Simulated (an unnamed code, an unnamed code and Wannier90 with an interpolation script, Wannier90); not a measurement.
# From a coarse GW mesh to bands everywhere: SiO2 (I-42d), part 2 of 3

Aim: the G0W0 bands of SiO2 (I-42d) along the symmetry lines, with the gap off the mesh.

unnamed code; LDA, Wannier functions and G0W0, plane waves, PAW. Known limits of the many-body steps: not at the basis limit.

So far. Step 2 (LDA bands): The gap is direct, at Γ.

## (4) Wannier functions by Wannier90 (O:2p Si:3s Si:3p) on 6×6×6

Localised functions give a small Hamiltonian that interpolates between mesh points at no cost.

This step: maximally localised Wannier functions from the overlaps of LDA states (plane waves, PAW).

File w.win:

```
num_iter = 1200
conv_tol = 1.0e-8
conv_window = 5
dis_num_iter = 4000
dis_conv_tol = 1.0e-8
dis_mix_ratio = 0.7
write_hr = true
use_ws_distance = false
num_print_cycles = 50
! dft wannier90 interface
! projections by site (counted from 0) and shell: 2 2P, 3 2P, 4 2P, 5 2P, 0 3S, 1 3S, 0 3P, 1 3P
! states of the run's bands (counted from 1): 1-30
num_bands = 30
num_wann  = 20
dis_win_min = -8.14
dis_win_max = 16.94
dis_froz_min = -8.14
dis_froz_max = 9.65
guiding_centres = true
ws_search_size = 2 2 3

begin unit_cell_cart
Ang
                 -2.37405                  2.37405                    3.744
                  2.37405                 -2.37405                    3.744
                  2.37405                  2.37405                   -3.744
end unit_cell_cart

begin atoms_frac
Si                       0.0                      0.0                      0.0
Si                      0.75                     0.25                      0.5
O                    0.99838                    0.625                  0.87338
O                      0.375                  0.24838                  0.37338
O                    0.75162                    0.125                  0.12662
O                      0.875                  0.00162                  0.62662
end atoms_frac

mp_grid = 6 6 6

[... the mesh's points ...]
```

On the command line:

```console
$ OMP_NUM_THREADS=1 mpirun -n 8 wannier90.x w > wannier90.x.log
```

The log of the run:

```text
TEM
                                    ------

                              Lattice Vectors (Ang)
                    a_1    -2.374050   2.374050   3.744000
                    a_2     2.374050  -2.374050   3.744000
                    a_3     2.374050   2.374050  -3.744000

                   Unit Cell Volume:      84.40643  (Ang^3)

                        Reciprocal-Space Vectors (Ang^-1)
                    b_1    -0.000000   1.323305   0.839101
                    b_2     1.323305  -0.000000   0.839101
                    b_3     1.323305   1.323305  -0.000000

 *----------------------------------------------------------------------------*
 |   Site       Fractional Coordinate          Cartesian Coordinate (Ang)     |
 +----------------------------------------------------------------------------+
 | si   1   0.00000   0.00000   0.00000   |    0.00000   0.00000   0.00000    |
 | si   2   0.75000   0.25000   0.50000   |    0.00000   2.37405   1.87200    |
 | o    1   0.99838   0.62500   0.87338   |    1.18702   2.95987   2.80800    |
 | o    2   0.37500   0.24838   0.37338   |    0.58582   1.18702   0.93600    |
 | o    3   0.75162   0.12500   0.12662   |   -1.18702   1.78823   2.80800    |
 | o    4   0.87500   0.00162   0.62662   |   -0.58582   3.56107   0.93600    |
 *----------------------------------------------------------------------------*
                                ------------
                                K-POINT GRID
                                ------------

             Grid size =  6 x  6 x  6      Total points =  216

 *---------------------------------- MAIN ------------------------------------*
 |  Number of Wannier Functions               :                20             |
 |  Number of Objective Wannier Functions     :                20             |
 |  Number of input Bloch states              :                30             |
 |  Output verbosity (1=low, 5=high)          :                 1             |
 |  Timing Level (1=low, 5=high)              :                 1             |
 |  Optimisation (0=memory, 3=speed)          :                 3             |
 |  Length Unit                               :               Ang             |
 |  Post-processing setup (write *.nnkp)      :                 F             |
 |  Using Gamma-only branch of algorithms     :                 F             |
 *----------------------------------------------------------------------------*
 *------------------------------- WANNIERISE ---------------------------------*
 |  Total number of iterations                :              1200             |
 |  Number of CG steps before reset           :                 5             |
 |  Trial step length for line search         :             2.000             |
 |  Convergence tolerence                     :         0.100E-07             |
 |  Convergence window                        :                 5             |
 |  Iterations between writing output         :                50             |
 |  Iterations between backing up to disk     :               100             |
 |  Write r^2_nm to file                      :                 F             |
 |  Write xyz WF centres to file              :                 F             |
 |  Write on-site energies <0n|H|0n> to file  :                 F             |
 |  Use guiding centre to control phases      :                 T             |
 |  Use phases for initial projections        :                 F             |
 |  Iterations before starting guiding centres:                 0             |
 |  Iterations between using guiding centres  :                 1             |
 *----------------------------------------------------------------------------*
 *------------------------------- DISENTANGLE --------------------------------*
 |  Using band disentanglement                :                 T             |
 |  Total number of iterations                :              4000             |
 |  Mixing ratio                              :             0.700             |
 |  Convergence tolerence                     :         1.000E-08             |
 |  Convergence window                        :                 3             |
 *----------------------------------------------------------------------------*
 *-------------------------------- PLOTTING ----------------------------------*
 |  Plotting Hamiltonian in WF basis          :                 T             |
 *----------------------------------------------------------------------------*

 *---------------------------------- K-MESH ----------------------------------*
 +----------------------------------------------------------------------------+
 |                    Distance to Nearest-Neighbour Shells                    |
 |                    ------------------------------------                    |
 |          Shell             Distance (Ang^-1)          Multiplicity         |
 |          -----             -----------------          ------------         |
 |             1                   0.261153                      8            |
 |             2                   0.279700                      2            |
 |             3                   0.311906                      4            |
 |             4                   0.418948                      8            |
[...]
+----------------------------------------------------------------------------+
 |                              Energy  Windows                               |
 |                              ---------------                               |
 |                   Outer:   -8.14000  to   16.94000  (eV)                   |
 |                   Inner:   -8.14000  to    9.65000  (eV)                   |
 +----------------------------------------------------------------------------+
   Number of target bands to extract:   20

                   Unitarised projection of Wannier functions
                   ------------------------------------------
   A_mn = <psi_m|g_n> --> S = A.A^+ --> U = S^-1/2.A
   In dis_project... done
   Using an inner window (linner = T)
   In dis_proj_froz... done

                   Extraction of optimally-connected subspace
                   ------------------------------------------
 +---------------------------------------------------------------------+<-- DIS
 |  Iter     Omega_I(i-1)      Omega_I(i)      Delta (frac.)           |<-- DIS
 +---------------------------------------------------------------------+<-- DIS
       1      24.90654530      23.17504318       7.471E-02              <-- DIS
       2      23.45625051      22.39866179       4.722E-02              <-- DIS
       3      22.60319215      21.86889155       3.358E-02              <-- DIS
      50      19.72923247      19.72893131       1.526E-05              <-- DIS
     100      19.72576785      19.72577611      -4.186E-07              <-- DIS
     150      19.72576107      19.72576152      -2.295E-08              <-- DIS

             <<<      Delta < 1.000E-08  over  3 iterations     >>>
             <<< Disentanglement convergence criteria satisfied >>>

        Final Omega_I    19.72576144 (Ang^2)

 +----------------------------------------------------------------------------+

 Writing checkpoint file w.chk... done

 *------------------------------- WANNIERISE ---------------------------------*
 +--------------------------------------------------------------------+<-- CONV
 | Iter  Delta Spread     RMS Gradient      Spread (Ang^2)            |<-- CONV
 +--------------------------------------------------------------------+<-- CONV

 ------------------------------------------------------------------------------
 Initial State
  WF centre and spread    1  (  1.187025,  2.922045,  2.808000 )     0.82078058
  WF centre and spread    2  (  1.187025,  2.914804,  2.808000 )     0.82343800
  WF centre and spread    3  (  1.187025,  3.033086,  2.808000 )     0.72912155
  WF centre and spread    4  (  0.547995,  1.187025,  0.936000 )     0.82078058
  WF centre and spread    5  (  0.659036,  1.187025,  0.936000 )     0.72912155
  WF centre and spread    6  (  0.540754,  1.187025,  0.936000 )     0.82343800
  WF centre and spread    7  ( -1.187025,  1.826055,  2.808000 )     0.82078058
  WF centre and spread    8  ( -1.187025,  1.833296,  2.808000 )     0.82343800
  WF centre and spread    9  ( -1.187025,  1.715014,  2.808000 )     0.72912155
  WF centre and spread   10  ( -0.547995,  3.561075,  0.936000 )     0.82078058
[...]
Sum of centres and spreads ( -0.000000, 37.984800, 29.952000 )    32.10202825

      0     0.321E+02     0.0000000000       32.1020282540       1.44  <-- CONV
        O_D=      0.0950992 O_OD=     12.2811676 O_TOT=     32.1020283 <-- SPRD
 ------------------------------------------------------------------------------
 Cycle:      1
[...]
Sum of centres and spreads ( -0.000000, 37.984800, 29.952000 )    30.44352027

      1    -0.166E+01     0.7544843992       30.4435202677       1.46  <-- CONV
        O_D=      0.0333226 O_OD=     10.6844363 O_TOT=     30.4435203 <-- SPRD
 Delta: O_D= -0.6177667E-01 O_OD= -0.1596731E+01 O_TOT= -0.1658508E+01 <-- DLTA
 ------------------------------------------------------------------------------
 Cycle:     50
[...]
Sum of centres and spreads ( -0.000000, 37.984800, 29.952000 )    28.56860006

     50    -0.382E-04     0.0054074167       28.5686000625       2.13  <-- CONV
        O_D=      0.0114540 O_OD=      8.8313846 O_TOT=     28.5686001 <-- SPRD
 Delta: O_D= -0.4579809E-05 O_OD= -0.3365234E-04 O_TOT= -0.3823215E-04 <-- DLTA
 ------------------------------------------------------------------------------

             <<<     Delta < 1.000E-08  over  5 iterations     >>>
             <<< Wannierisation convergence criteria satisfied >>>

 Final State
[...]
WF centre and spread   16  ( -0.000000,  0.000000,  0.592205 )     2.31425974
  WF centre and spread   17  ( -0.000000, -0.000000, -0.592205 )     2.31425974
  WF centre and spread   18  ( -0.000000,  2.374050,  1.872000 )     2.84717447
  WF centre and spread   19  (  0.000000,  2.374050,  1.279795 )     2.31425974
  WF centre and spread   20  ( -0.000000,  2.374050,  2.464205 )     2.31425974
  Sum of centres and spreads ( -0.000000, 37.984800, 29.952000 )    28.56846941

         Spreads (Ang^2)       Omega I      =    19.725761439
        ================       Omega D      =     0.011377810
                               Omega OD     =     8.831330161
    Final Spread (Ang^2)       Omega Total  =    28.568469410
 ------------------------------------------------------------------------------

 Writing checkpoint file w.chk... done

 *---------------------------------------------------------------------------*
 |                               PLOTTING                                    |
 *---------------------------------------------------------------------------*

 All done: wannier90 exiting
```

Numbers from this step:

```
gauge-invariant spread     : 19.73 Å²
diagonal spread            : 0.01138 Å²
off-diagonal spread        : 8.831 Å²
total spread               : 28.57 Å²
disentanglement steps      : 166
r.m.s. interpolation error : 0.001820 eV
r.m.s. error near the gap  : 0.002507 eV
```

Near the gap the model misses directly solved bands by 2.5 meV r.m.s. and by 36 meV at most in the window tested. This tests the starting bands, not the corrections carried with them.

Wannier functions, by row:

| function | x (Å) | y (Å) | z (Å) | spread (Å²) | nearest atom | distance (Å) |
| --- | --- | --- | --- | --- | --- | --- |
| 1 | 1.187 | 2.924 | 2.808 | 0.706 | O3 | 0.036 |
| 2 | 1.187 | 2.923 | 2.808 | 0.674 | O3 | 0.037 |
| 3 | 1.187 | 3.032 | 2.808 | 0.731 | O3 | 0.073 |
| 4 | 0.55 | 1.187 | 0.936 | 0.706 | O4 | 0.036 |
| 5 | 0.658 | 1.187 | 0.936 | 0.731 | O4 | 0.073 |
| 6 | 0.549 | 1.187 | 0.936 | 0.674 | O4 | 0.037 |
| 7 | -1.187 | 1.824 | 2.808 | 0.706 | O5 | 0.036 |
| 8 | -1.187 | 1.825 | 2.808 | 0.674 | O5 | 0.037 |
| 9 | -1.187 | 1.716 | 2.808 | 0.731 | O5 | 0.073 |
| 10 | -0.55 | 3.561 | 0.936 | 0.706 | O6 | 0.036 |
| 11 | -0.658 | 3.561 | 0.936 | 0.731 | O6 | 0.073 |
| 12 | -0.549 | 3.561 | 0.936 | 0.674 | O6 | 0.037 |
| 13 | 0 | 0 | 0 | 2.586 | Si1 | 0 |
| 14 | 0 | 2.374 | 1.872 | 2.586 | Si2 | 0 |
| 15 | 0 | 0 | 0 | 2.847 | Si1 | 0 |
| 16 | 0 | 0 | 0.592 | 2.314 | Si1 | 0.592 |
| 17 | 0 | 0 | -0.592 | 2.314 | Si1 | 0.592 |
| 18 | 0 | 2.374 | 1.872 | 2.847 | Si2 | 0 |
| 19 | 0 | 2.374 | 1.28 | 2.314 | Si2 | 0.592 |
| 20 | 0 | 2.374 | 2.464 | 2.314 | Si2 | 0.592 |

Frozen up to 8.82 eV; above it the model need not follow the bands. Electronic bands along the path, in eV, zero at the valence-band top:

| point | band 13 | band 14 | band 15 | band 16 | band 17 | band 18 | band 19 | band 20 |
| --- | --- | --- | --- | --- | --- | --- | --- | --- |
| Γ | -1.33 | -1.03 | 0.00 | 0.00 | 5.82 | 8.45 | 11.20 | 11.20 |
| halfway | -1.28 | -0.75 | -0.10 | -0.10 | 7.12 | 9.37 | 10.49 | 10.59 |
| X | -0.74 | -0.74 | -0.23 | -0.23 | 9.29 | 9.29 | 10.08 | 10.08 |
| halfway | -0.77 | -0.77 | -0.26 | -0.26 | 9.28 | 9.28 | 10.17 | 10.17 |
| P | -0.80 | -0.80 | -0.29 | -0.29 | 9.27 | 9.27 | 10.27 | 10.27 |
| halfway | -1.12 | -0.79 | -0.33 | -0.15 | 8.63 | 9.42 | 9.94 | 10.27 |
| N | -1.27 | -0.68 | -0.28 | -0.18 | 8.20 | 9.24 | 10.01 | 10.06 |
| halfway | -1.32 | -0.87 | -0.09 | -0.08 | 6.77 | 9.07 | 10.23 | 10.54 |
| Γ | -1.33 | -1.03 | 0.00 | 0.00 | 5.82 | 8.45 | 11.20 | 11.20 |
| halfway | -1.60 | -1.06 | -0.08 | -0.08 | 6.96 | 8.92 | 9.93 | 9.93 |
| M | -1.50 | -1.50 | -0.10 | -0.10 | 8.79 | 8.79 | 9.47 | 9.47 |
| halfway | -1.52 | -1.32 | -0.18 | -0.11 | 8.91 | 9.01 | 9.35 | 9.56 |
| S | -1.16 | -1.02 | -0.40 | -0.13 | 8.84 | 9.33 | 9.63 | 9.86 |
| jump to S0 | -1.16 | -1.02 | -0.40 | -0.13 | 8.84 | 9.33 | 9.63 | 9.86 |
| halfway | -1.15 | -0.85 | -0.19 | -0.09 | 7.07 | 9.39 | 10.22 | 11.09 |
| Γ | -1.33 | -1.03 | 0.00 | 0.00 | 5.82 | 8.45 | 11.20 | 11.20 |
| jump to X | -0.74 | -0.74 | -0.23 | -0.23 | 9.29 | 9.29 | 10.08 | 10.08 |
| halfway | -0.75 | -0.75 | -0.26 | -0.26 | 9.28 | 9.28 | 10.19 | 10.19 |
| R | -0.87 | -0.87 | -0.28 | -0.28 | 9.28 | 9.28 | 10.13 | 10.13 |
| jump to G | -0.87 | -0.87 | -0.28 | -0.28 | 9.28 | 9.28 | 10.13 | 10.13 |
| halfway | -1.27 | -1.27 | -0.18 | -0.18 | 9.11 | 9.11 | 9.48 | 9.48 |
| M | -1.50 | -1.50 | -0.10 | -0.10 | 8.79 | 8.79 | 9.47 | 9.47 |

The same for Kohn-Sham, solved directly:

| point | band 13 | band 14 | band 15 | band 16 | band 17 | band 18 | band 19 | band 20 |
| --- | --- | --- | --- | --- | --- | --- | --- | --- |
| Γ | -1.33 | -1.03 | 0.00 | 0.00 | 5.82 | 8.45 | 11.10 | 11.10 |
| X | -0.74 | -0.74 | -0.23 | -0.23 | 9.24 | 9.24 | 9.93 | 9.93 |
| P | -0.80 | -0.80 | -0.29 | -0.29 | 9.23 | 9.23 | 9.69 | 9.69 |
| N | -1.27 | -0.68 | -0.28 | -0.18 | 8.20 | 8.95 | 9.79 | 10.00 |
| Γ | -1.33 | -1.03 | 0.00 | 0.00 | 5.82 | 8.45 | 11.10 | 11.10 |
| M | -1.50 | -1.50 | -0.10 | -0.10 | 8.79 | 8.79 | 9.47 | 9.47 |
| S | -1.17 | -1.02 | -0.40 | -0.13 | 8.84 | 9.09 | 9.43 | 9.75 |
| S0 | -1.17 | -1.02 | -0.40 | -0.13 | 8.84 | 9.09 | 9.43 | 9.75 |
| Γ | -1.33 | -1.03 | 0.00 | 0.00 | 5.82 | 8.45 | 11.10 | 11.10 |
| X | -0.74 | -0.74 | -0.23 | -0.23 | 9.24 | 9.24 | 9.93 | 9.93 |
| R | -0.87 | -0.87 | -0.28 | -0.28 | 9.24 | 9.24 | 9.76 | 9.76 |
| G | -0.87 | -0.87 | -0.28 | -0.28 | 9.24 | 9.24 | 9.76 | 9.76 |
| M | -1.50 | -1.50 | -0.10 | -0.10 | 8.79 | 8.79 | 9.47 | 9.47 |

(Continued in part 3 of 3.)

[Paths, hosts, dates, memory and timing lines, banners, echoed tables and standing remarks are left out of the program output.]

[Logs are printed without paths, hosts, clocks, repeated set-up lines and the standing remarks that a program may print on its own settings, such as how far it seeks lower states.]

[Runs of the session that timed out or met a known fault of the program may be left out.]

[Hosts, paths, dates, database ids (printed as entryN), source tags and the programs' standing remarks are cut or masked in the printed files.]
